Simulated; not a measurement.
# Calculated records

## N in Ru(0001), 2x2: scattering by a point defect

The cell holds 65 atoms: 64 Ru and 1 N. Its edges and angles: a = 5.412 Å, b = 5.412 Å, c = 34.255 Å, α = 90.0°, β = 90.0°, γ = 120.0°. It derives from Ru. Regions: lead, 40 atoms (40 Ru); scattering region, 25 atoms (24 Ru and 1 N). The structure is stacked along c, and the current runs across the ab planes.

* method: plane-wave DFT, PBE, PAW files; relaxation with the lead's layers held; PAW set soft_1 (and 2 further levels or steps)
* program: unnamed code
* settings of one run: cutoff 420 eV, 5×5×1 k-mesh, Fermi-Dirac occupations, smearing width 0.1 eV, face Ru(0001), defect N, site octahedral interstitial, lateral cell 2x2, PAW set soft 1
* cost: 3 runs, 23 min in all on 4 threads of Arm Neoverse V1, shared host (the runs of this entry)
* notes: This run has no spin polarisation although its electron count is odd. The program’s warnings: symmetry narrowed by constraints.
* share of channels that pass, rigid: 0.719
* area resistance, rigid: 0.216 fΩ m²
* resistivity per at.% from the area resistance, times 3/4, rigid: 3.03 µΩ cm
* share of channels that pass, relaxed: 0.654
* area resistance, relaxed: 0.315 fΩ m²
* resistivity per at.% from the area resistance, times 3/4, relaxed: 4.42 µΩ cm

The plane of defects adds 0.32 fΩ m². Scaled to one atomic per cent that is 5.9 µΩ cm as it stands and 4.4 with the factor 3/4 for isotropic scattering on a spherical Fermi surface; with the reflection in place of the resistance taken as linear in the density it would be 2.9. These are rough estimates of the dilute value, not bounds. One N in each 2x2 cell reflects 35 % of the lead's channels.

[Hosts, paths, dates, database ids (printed as entryN), source tags and the programs' standing remarks are cut or masked in the printed files.]
